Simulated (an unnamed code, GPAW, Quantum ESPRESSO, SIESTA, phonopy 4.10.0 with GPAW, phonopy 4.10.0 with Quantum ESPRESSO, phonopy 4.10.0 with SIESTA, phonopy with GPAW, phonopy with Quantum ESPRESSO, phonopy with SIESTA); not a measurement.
## Be3Al (Fm-3m): frozen phonons in the unit cell

Is this structure of Be3Al (Fm-3m) stable at the zone centre, and do the programs agree?

Method: DFT LDA, scalar-relativistic, plane waves, JTH PAW pseudopotentials (first level), in Quantum ESPRESSO 7.5.

Report form: the programs' logs are mostly left out.

The structure was built from a prototype and need not be the compound's stable phase.

### 1. Starting point

It takes space group Fm-3m (No. 225, cubic). The conventional cell has a = 5.378 Å, b = 5.378 Å, c = 5.378 Å, α = 90.00°, β = 90.00°, γ = 90.00°. Nearest to Al lie 8 Be at 2.33 Å. Nearest to Be lie 8 Be at 2.33 Å. Nearest to Be lie 4 Be at 2.33 Å and 4 Al at 2.33 Å. Farther neighbours are not listed.

### 2. A first look

A cheap run with smearing and empty bands tells whether the crystal has a gap, which sets the smearing width and the k meshes later on.

This step: DFT PBEsol, scalar-relativistic, plane waves, PAW; PAW set soft_1 (unnamed code).

input.yaml

```yaml
crystal:
  lattice:
    - [-2.68884285, 0.0, 2.68884285]
    - [0.0, 2.68884285, 2.68884285]
    - [-2.68884285, 2.68884285, 0.0]
  atoms:
    - { symbol: Al, position: [0.0, 0.0, 0.0] }
    - { symbol: Be, position: [0.5, 0.5, 0.5] }
    - { symbol: Be, position: [0.75, 0.75, 0.75] }
    - { symbol: Be, position: [0.25, 0.25, 0.25] }
kpoints:
  mp_grid: { grid: [6, 6, 6] }
hamiltonian:
  xc: pbesol
  pseudopotentials: { kind: paw, paw: { folder: soft_1 }, xc_functional: pbe }
scf:
  occupations: { method: gaussian, width: 0.1 }
output:
  forces: true
  stress: true
  eigenvalues: true
```

Command:

```bash
$ dft run input.yaml --threads 2 --pin off --max-ram 5120MiB --backend cpu --events-out ev --progress --plain --runs-dir out
```

The job ended after 0.73 s (2 threads of Intel Xeon at 2.70GHz, shared host; peak memory 0.28 GiB; 1.1 s of CPU time).

Worked out from the results:

| Item | Value |
| --- | --- |
| pressure | 6.461 GPa |
| volume per atom | 9.720 Å³ |
| gap on the k-mesh | 0 eV |

No gap opens on this mesh, so smearing is kept; the start stands at 6.5 GPa.

### 3. Relaxing the cell, Quantum ESPRESSO LDA

A level has its own equilibrium cell, which is sought here; levels that aren't relaxed below take the first one's cell. Plane waves with JTH PAW potentials: the basis doesn't move with the atoms and converges with the cutoff.

This step: DFT LDA, scalar-relativistic, plane waves, JTH PAW pseudopotentials (Quantum ESPRESSO 7.5).

relax.py

```python
import os
import numpy as np
from ase.io import read, write
from ase.calculators.espresso import Espresso, EspressoProfile
from ase.constraints import FixSymmetry
from ase.optimize import BFGS
from ase.filters import FrechetCellFilter

def calculator(label):
    return Espresso(profile=EspressoProfile(command='mpirun -n 2 pw.x -nk 2', pseudo_dir=os.path.abspath('pseudo')), directory=label,
                    pseudopotentials={'Al': 'Al.upf', 'Be': 'Be.upf'}, kpts=(14, 14, 14),
                    input_data=dict(ecutwfc=68.0, ecutrho=340.0, occupations='smearing', smearing='fd', degauss=0.00735, conv_thr=1e-10,
                                    mixing_beta=0.7, electron_maxstep=200, tprnfor=True, tstress=True))

atoms = read('POSCAR')
atoms.set_constraint(FixSymmetry(atoms, symprec=1e-3))
atoms.calc = calculator('relax')
opt = BFGS(FrechetCellFilter(atoms), trajectory='relax.traj')
if not opt.run(fmax=0.002, steps=80):
    raise RuntimeError('relaxation not converged')
print('cell', atoms.cell.cellpar().round(4), 'volume per atom', round(atoms.get_volume() / len(atoms), 4))
```

POSCAR

```
Al Be
 1.0000000000000000
    -2.6888428499999999    0.0000000000000000    2.6888428499999999
     0.0000000000000000    2.6888428499999999    2.6888428499999999
    -2.6888428499999999    2.6888428499999999    0.0000000000000000
 Al  Be 
   1   3
Direct
 -0.0000000000000000  0.0000000000000000 -0.0000000000000000
  0.5000000000000000  0.5000000000000000  0.4999999999999999
  0.7500000000000001  0.7500000000000001  0.7499999999999998
  0.2500000000000000  0.2500000000000000  0.2500000000000000
```

Command:

```bash
$ python relax.py
```

Step by step:

```csv
step,energy less that of the first step (eV),volume (Å³)
1,0.0000,38.88
2,-0.0012,38.95
3,-0.0093,39.87
4,-0.0093,39.89
```

```csv
"conventional cell, symmetrised",before,after,change
a (Å),5.378,5.424,+0.9 %
b (Å),5.378,5.424,+0.9 %
c (Å),5.378,5.424,+0.9 %
volume (Å³/atom),9.72,9.97,+2.6 %
```

Final coordinates:

```xyz
4
Lattice="-2.7118 0.0000 2.7118 0.0000 2.7118 2.7118 -2.7118 2.7118 0.0000" Properties=species:S:1:pos:R:3 pbc="T T T"
Al    0.0000    0.0000    0.0000
Be   -2.7118    2.7118    2.7118
Be   -4.0677    4.0677    4.0677
Be   -1.3559    1.3559    1.3559
```

Numbers from this step:

- volume per atom: 9.971 Å³

The cutoff is raised for this step, since the stress converges more slowly than the forces and a low one would shrink the cell.

### 4. Forces on displaced atoms, Quantum ESPRESSO LDA (own cell)

At the zone centre all cells move alike, so single atoms of the unit cell are moved, by 0.02 Å along the few directions that symmetry leaves unlike.

forces.py

```python
import os
import numpy as np
from ase.io import read, write
from ase.calculators.espresso import Espresso, EspressoProfile
from glob import glob

def calculator(label):
    return Espresso(profile=EspressoProfile(command='mpirun -n 2 pw.x -nk 2', pseudo_dir=os.path.abspath('pseudo')), directory=label,
                    pseudopotentials={'Al': 'Al.upf', 'Be': 'Be.upf'}, kpts=(14, 14, 14),
                    input_data=dict(ecutwfc=50.0, ecutrho=250.0, occupations='smearing', smearing='fd', degauss=0.00735, conv_thr=1e-10,
                                    mixing_beta=0.7, electron_maxstep=200, tprnfor=True, tstress=False))

forces = []
for name in sorted(glob('POSCAR-*')):
    atoms = read(name, format='vasp')
    atoms.calc = calculator(name.replace('POSCAR', 'disp'))
    forces.append(atoms.get_forces())
    print(name, 'energy', round(atoms.get_potential_energy(), 6), 'eV  largest force', round(float(abs(forces[-1]).max()), 5), 'eV/A', flush=True)
np.save('forces.npy', np.array(forces))
```

POSCAR

```
Al Be
 1.0000000000000000
    -2.7118307999999991    0.0000000000000000    2.7118307999999991
     0.0000000000000000    2.7118307999999991    2.7118307999999995
    -2.7118307999999991    2.7118307999999991    0.0000000000000000
 Al  Be 
   1   3
Direct
 -0.0000000000000000  0.0000000000000000  0.0000000000000000
  0.5000000000000000  0.5000000000000001  0.4999999999999999
  0.7499999999999999  0.7500000000000000  0.7499999999999999
  0.2500000000000000  0.2500000000000001  0.2499999999999999
```

displace.py

```python
import phonopy
from phonopy.interface.calculator import read_crystal_structure, write_supercells_with_displacements

cell, info = read_crystal_structure('POSCAR', interface_mode='vasp')
ph = phonopy.Phonopy(cell, supercell_matrix=[1, 1, 1], primitive_matrix='P')
ph.generate_displacements(distance=0.02)
write_supercells_with_displacements('vasp', ph.supercell, ph.supercells_with_displacements)
ph.save('phonopy_disp.yaml')
print(len(ph.supercells_with_displacements), 'displaced supercells of', len(ph.supercell), 'atoms')
```

Command:

```bash
$ python displace.py
$ python forces.py
```

The largest force components lie between 0.017 and 0.11 eV/Å. The forces are taken at 50 Ry, well under the cutoff of the relaxation, so they carry a larger basis error.

### 5. Force constants by phonopy, Quantum ESPRESSO LDA (own cell)

Forces over shifts give the constants, symmetry fills in the rest, and the drift of the forces is removed so that the acoustic modes vanish at Γ.

phonons.py

```python
import numpy as np
import phonopy

ph = phonopy.load('phonopy_disp.yaml', produce_fc=False, is_nac=False)
f = np.load('forces.npy')
ph.forces = f - f.mean(axis=1, keepdims=True)
ph.produce_force_constants()
ph.symmetrize_force_constants()
ph.run_qpoints([[0, 0, 0]])
print('THz', np.round(ph.qpoints.frequencies[0], 3))
ph.set_irreps([0, 0, 0], degeneracy_tolerance=0.05)
ph.show_irreps()
```

Command:

```bash
$ python phonons.py
```

Worked out from the results:

```yaml
highest_optical_zone_centre_mode_no_lo_to_term: 463.7 cm⁻¹
lowest_optical_zone_centre_mode: 149.3 cm⁻¹
```

No LO-TO term; unit eigenvectors of the mass-weighted matrix. Modes at Γ, with each element's share of the kinetic energy:

```csv
mode,frequency (cm⁻¹),symmetry,Al %,Be %
1,0.0,T1u,50,50
2,0.0,T1u,50,50
3,0.0,T1u,50,50
4,149.3,T2g,0,100
5,149.3,T2g,0,100
6,149.3,T2g,0,100
7,197.7,T1u,16,84
8,197.7,T1u,16,84
9,197.7,T1u,16,84
10,463.7,T1u,34,66
11,463.7,T1u,34,66
12,463.7,T1u,34,66
```

Displacements in mode 4 (149.3 cm⁻¹), the largest set to 1:
```
Al1  0.00  0.00  0.00
Be2  0.00  0.00  0.00
Be3  0.00  0.00  1.00
Be4  0.00  0.00 -1.00
```

Displacements in mode 12 (463.7 cm⁻¹), the largest set to 1:
```
Al1  0.00  0.05  0.59
Be2  0.00  0.02  0.23
Be3  0.00 -0.08 -1.00
Be4  0.00 -0.08 -1.00
```

The lowest optical mode at Γ lies at 149 cm⁻¹.

### 6. The level's own cell, GPAW LDA

A level has its own equilibrium cell, which is sought here; levels that aren't relaxed below take the first one's cell. Plane waves don't move with the atoms and converge with the cutoff; the PAW setups add fixed atomic parts.

This step: DFT LDA, scalar-relativistic, plane waves, GPAW PAW setups (GPAW 26.7.0).

relax.py

```python
import os
import numpy as np
from ase.io import read, write
from gpaw import GPAW, PW, FermiDirac
from ase.constraints import FixSymmetry
from ase.optimize import BFGS
from ase.filters import FrechetCellFilter

def calculator(label):
    return GPAW(mode=PW(850), xc='LDA', kpts={'size': (14, 14, 14), 'gamma': True}, occupations=FermiDirac(0.1),
                convergence={'forces': 1e-4, 'density': 1e-7}, maxiter=200, txt=label + '.txt')

atoms = read('POSCAR')
atoms.set_constraint(FixSymmetry(atoms, symprec=1e-3))
atoms.calc = calculator('relax')
opt = BFGS(FrechetCellFilter(atoms), trajectory='relax.traj')
if not opt.run(fmax=0.002, steps=80):
    raise RuntimeError('relaxation not converged')
print('cell', atoms.cell.cellpar().round(4), 'volume per atom', round(atoms.get_volume() / len(atoms), 4))
```

POSCAR is that of step 4.

Command:

```bash
$ mpirun -n 2 gpaw python relax.py
```

The steps of the relaxation:

```csv
step,energy less that of the first step (eV),volume (Å³)
1,0.0000,39.89
2,-0.0001,39.91
3,-0.0010,40.24
```

```csv
"conventional cell, symmetrised",before,after,change
a (Å),5.424,5.439,+0.3 %
b (Å),5.424,5.439,+0.3 %
c (Å),5.424,5.439,+0.3 %
volume (Å³/atom),9.97,10.06,+0.9 %
```

The relaxed structure:

```
Al Be
1.0
    -2.71975    0.00000    2.71975
     0.00000    2.71975    2.71975
    -2.71975    2.71975    0.00000
Al Be
1 3
Cartesian
  0.0000 0.0000 0.0000
  -2.7197 2.7197 2.7197
  -4.0796 4.0796 4.0796
  -1.3599 1.3599 1.3599
```

Numbers from this step:

* volume per atom: 10.06 Å³

Its volume is 0.9 % above that of the first level. The cutoff is raised for this step, since the stress converges more slowly than the forces and a low one would shrink the cell.

### 7. Forces on displaced atoms, GPAW LDA (own cell)

forces.py

```python
import os
import numpy as np
from ase.io import read, write
from gpaw import GPAW, PW, FermiDirac
from glob import glob
from ase.parallel import parprint, world

def calculator(label):
    return GPAW(mode=PW(650), xc='LDA', kpts={'size': (14, 14, 14), 'gamma': True}, occupations=FermiDirac(0.1),
                convergence={'forces': 1e-4, 'density': 1e-7}, maxiter=200, txt=label + '.txt')

forces = []
for name in sorted(glob('POSCAR-*')):
    atoms = read(name, format='vasp')
    atoms.calc = calculator(name.replace('POSCAR', 'disp'))
    forces.append(atoms.get_forces())
    parprint(name, 'energy', round(atoms.get_potential_energy(), 6), 'eV  largest force', round(float(abs(forces[-1]).max()), 5), 'eV/A', flush=True)
if world.rank == 0:
    np.save('forces.npy', np.array(forces))
```

POSCAR

```
Al Be
 1.0000000000000000
    -2.7197488000000001    0.0000000000000000    2.7197488000000001
     0.0000000000000000    2.7197487999999987    2.7197488000000010
    -2.7197488000000005    2.7197487999999983    0.0000000000000000
 Al  Be 
   1   3
Direct
 -0.0000000000000000  0.0000000000000000  0.0000000000000000
  0.4999999999999999  0.5000000000000001  0.5000000000000001
  0.7500000000000000  0.7500000000000002  0.7499999999999999
  0.2500000000000000  0.2500000000000001  0.2500000000000001
```

displace.py is that of step 4.

Command:

```bash
$ python displace.py
$ mpirun -n 2 gpaw python forces.py
```

Numbers from this step:

| Quantity | Value |
| --- | --- |
| net force left over, by displaced cell | 0, 0, 0 eV/Å |

The largest force components lie between 0.015 and 0.11 eV/Å. The forces are taken at 650 eV, well under the cutoff of the relaxation, so they carry a larger basis error.

### 8. From forces to phonons, GPAW LDA (own cell)

phonons.py is that of step 5.

Command:

```bash
$ python phonons.py
```

Numbers from this step:

* highest optical zone-centre mode (no LO-TO term): 457.8 cm⁻¹
* lowest optical zone-centre mode: 139.7 cm⁻¹

No LO-TO term; unit eigenvectors of the mass-weighted matrix. Modes at Γ, with each element's share of the kinetic energy:

```csv
mode,frequency (cm⁻¹),symmetry,Al %,Be %
1,0.0,T1u,50,50
2,0.0,T1u,50,50
3,0.0,T1u,50,50
4,139.7,T2g,0,100
5,139.7,T2g,0,100
6,139.7,T2g,0,100
7,188.9,T1u,16,84
8,188.9,T1u,16,84
9,188.9,T1u,16,84
10,457.8,T1u,34,66
11,457.8,T1u,34,66
12,457.8,T1u,34,66
```

The highest optical mode goes from 464 cm⁻¹ in the first level to 458 cm⁻¹, in a cell 0.9 % larger, which alone would push it that way.

### 9. Side by side: Quantum ESPRESSO LDA JTH PAW 50 (own cell) and GPAW LDA 650 (own cell)

Both runs label their modes, so like is set beside like.

Worked out from the results:

* root-mean-square difference: 8.24 cm⁻¹
* largest difference: 9.61 cm⁻¹

Optical modes, paired by symmetry label. Frequencies side by side, by row:

```csv
q (reciprocal lattice),mode,Quantum ESPRESSO LDA JTH PAW 50 (own cell) (cm⁻¹),GPAW LDA 650 (own cell) (cm⁻¹)
0 0 0,4,149.3,139.7
0 0 0,5,149.3,139.7
0 0 0,6,149.3,139.7
0 0 0,7,197.7,188.9
0 0 0,8,197.7,188.9
0 0 0,9,197.7,188.9
0 0 0,10,463.7,457.8
0 0 0,11,463.7,457.8
0 0 0,12,463.7,457.8
```

The largest difference on the solved modes is 9.6 cm⁻¹, 2.1 % of the first level's highest frequency, on a mode that goes from 149 to 140 cm⁻¹.

### 10. Displaced cells, SIESTA PBEsol DZP

Strictly confined atomic orbitals (DZP) keep the basis small; forces then carry an error of the basis and a ripple from the real-space grid.

This step: DFT PBEsol, numerical atomic orbitals (DZP), PseudoDojo norm-conserving pseudopotentials converted to PSML (SIESTA 5.4.2).

forces.py

```python
import os
import numpy as np
from ase.io import read, write
from ase.units import Rydberg
from ase.calculators.siesta import Siesta
from ase.calculators.siesta.parameters import Species
from glob import glob

def calculator(label):
    return Siesta(label='siesta', directory=label, command='mpirun -n 2 siesta < PREFIX.fdf > PREFIX.out', xc='PBEsol', basis_set='DZP',
                  energy_shift=0.002 * Rydberg, mesh_cutoff=800 * Rydberg, spin='non-polarized', pseudo_path=os.path.abspath('pseudo'), symlink_pseudos=True,
                  species=[Species(symbol=e, basis_set='DZP', pseudopotential=e + '.psml') for e in ['Al', 'Be']],
                  fdf_arguments={'kgrid.MonkhorstPack': ['14 0 0 0.0', '0 14 0 0.0', '0 0 14 0.0'], 'SCF.DM.Tolerance': 1e-6, 'MaxSCFIterations': 200, 'SCF.MustConverge': True,
                                 'ElectronicTemperature': '0.1 eV', 'SCF.Mixer.Weight': 0.2, 'SCF.Mixer.History': 8, 'Diag.ParallelOverK': True, 'PAO.Polarization.NonPerturbative': True,
                                 'Grid.CellSampling': ['0.5 0.5 0.0', '0.5 0.0 0.5', '0.0 0.5 0.5']})

forces = []
for name in sorted(glob('POSCAR-*')):
    atoms = read(name, format='vasp')
    atoms.calc = calculator(name.replace('POSCAR', 'disp'))
    forces.append(atoms.get_forces())
    print(name, 'energy', round(atoms.get_potential_energy(), 6), 'eV  largest force', round(float(abs(forces[-1]).max()), 5), 'eV/A', flush=True)
np.save('forces.npy', np.array(forces))
```

POSCAR

```
Al Be
 1.0000000000000000
    -2.7118307999999991    0.0000000000000000    2.7118307999999991
     0.0000000000000000    2.7118307999999991    2.7118307999999995
    -2.7118307999999991    2.7118307999999991    0.0000000000000000
 Al  Be 
   1   3
Direct
 -0.0000000000000000  0.0000000000000000  0.0000000000000000
  0.5000000000000000  0.5000000000000001  0.4999999999999999
  0.7499999999999999  0.7500000000000000  0.7499999999999999
  0.2500000000000000  0.2500000000000001  0.2499999999999999
```

displace.py is that of step 7.

Command:

```bash
$ python displace.py
$ python forces.py
```

Numbers from this step:

```
net force left over, by displaced cell : 2.00e-5, 1.80e-4, 2.40e-4 eV/Å
```

The largest force components lie between 0.039 and 0.13 eV/Å.

### 11. Force constants by phonopy, SIESTA PBEsol DZP

phonons.py is that of step 8.

Command:

```bash
$ python phonons.py
```

Numbers from this step:

```
highest optical zone-centre mode (no LO-TO term) : 498.5 cm⁻¹
lowest optical zone-centre mode                  : 237.9 cm⁻¹
```

No LO-TO term; unit eigenvectors of the mass-weighted matrix. Modes at Γ, with each element's share of the kinetic energy:

```csv
mode,frequency (cm⁻¹),symmetry,Al %,Be %
1,0.0,T1u,50,50
2,0.0,T1u,50,50
3,0.0,T1u,50,50
4,237.9,T2g,0,100
5,237.9,T2g,0,100
6,237.9,T2g,0,100
7,306.4,T1u,19,81
8,306.4,T1u,19,81
9,306.4,T1u,19,81
10,498.5,T1u,31,69
11,498.5,T1u,31,69
12,498.5,T1u,31,69
```

Displacements in mode 6 (237.9 cm⁻¹), the largest set to 1:
```
Al1  0.00  0.00  0.00
Be2  0.00  0.00  0.00
Be3 -0.61  0.00  1.00
Be4  0.61  0.00 -1.00
```

Displacements in mode 12 (498.5 cm⁻¹), the largest set to 1:
```
Al1  0.00  0.02 -0.57
Be2  0.00  0.01 -0.31
Be3  0.00 -0.04  1.00
Be4  0.00 -0.04  1.00
```

The highest optical mode goes from 464 cm⁻¹ in the first level to 498 cm⁻¹ in the same cell, which was relaxed with LDA and not with PBEsol.

### 12. The two compared: Quantum ESPRESSO LDA JTH PAW 50 (own cell) and SIESTA PBEsol DZP

The SIESTA run has an energy shift of 0.002 Ry.

Worked out from the results:

- root-mean-square difference: 83.44 cm⁻¹
- largest difference: 108.7 cm⁻¹

Optical modes, paired by symmetry label. Frequencies side by side, by row:

```csv
q (reciprocal lattice),mode,Quantum ESPRESSO LDA JTH PAW 50 (own cell) (cm⁻¹),SIESTA PBEsol DZP (cm⁻¹)
0 0 0,4,149.3,237.9
0 0 0,5,149.3,237.9
0 0 0,6,149.3,237.9
0 0 0,7,197.7,306.4
0 0 0,8,197.7,306.4
0 0 0,9,197.7,306.4
0 0 0,10,463.7,498.5
0 0 0,11,463.7,498.5
0 0 0,12,463.7,498.5
```

The largest difference on the solved modes is 108.7 cm⁻¹, 23 % of the first level's highest frequency, on a mode that goes from 198 to 306 cm⁻¹.

[end of part 1 of 2]

[Host names and launcher messages were left out of these logs when they were recorded.]

[Logs are printed without paths, hosts, clocks, repeated set-up lines and the standing remarks that a program may print on its own settings, such as how far it seeks lower states.]

[Hosts, paths, dates, database ids (printed as entryN), source tags and the programs' standing remarks are cut or masked in the printed files.]
